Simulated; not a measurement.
Consider WS2 (1T sheet).

The cell holds 3 atoms: 1 W and 2 S. Its edges and angles: a = 3.205 Å, b = 3.205 Å, c = 29.617 Å, α = 90.0°, β = 90.0°, γ = 120.0°. Vacuum lies along c.

```
W S
1.0
     0.00000    2.26637    2.26637
     2.26637   -2.26637    0.00000
    17.09949   17.09949  -17.09949
W S
1 2
Direct
  0.00000 0.00000 0.31922
  0.33333 0.66667 0.37257
  0.66667 0.33333 0.26587
```

The structure was relaxed with PBE. The structure was generated from a model, not taken from a measurement. The runs that relaxed it are not among those shown. The program's search for lower electronic states was switched off, so nothing shows that the state found is the lowest. Spin-orbit coupling is left out unless a run names it. PAW set soft_2, made with PBE.

A constrained-RPA run (non-magnetic PBE; W t2g + anion p, bands v7 to c2, 6×6×1 mesh, medium accuracy) builds 9 functions on bands 9.9 eV wide, with 14.0 electrons in the window. The bare on-site interaction is 12.4 eV and the bare J 0.50 eV.

Question: Estimate U, U′ and J.

On the W t2g shell, U = 4.43 eV (36 % of the bare value), U′ = 3.65 eV, J = 0.36 eV.

The parent state is non-magnetic and the interaction static (zero frequency); U depends on the window and the orbitals, so it belongs to this model alone. Spin-orbit coupling, which is strong for atoms this heavy, is left out. A window that holds the anion p bands defines a model with explicit ligands; its U belongs to that model and is not the U of DFT+U.

Measured cost: 1.9 min on 8 threads of Arm Neoverse V2, shared host (SCF and constrained RPA, PBE, WS2, 3 atoms, k-mesh 9×9×1, cutoff 420 eV, screening k-mesh 6×6×1).

[Paths, hosts, dates, memory and timing lines, banners, echoed tables and standing remarks are left out of the program output.]

[Logs are printed without paths, hosts, clocks, repeated set-up lines and the standing remarks that a program may print on its own settings, such as how far it seeks lower states.]

[Runs of the session that timed out or met a known fault of the program may be left out.]

[Hosts, paths, dates, database ids (printed as entryN), source tags and the programs' standing remarks are cut or masked in the printed files.]
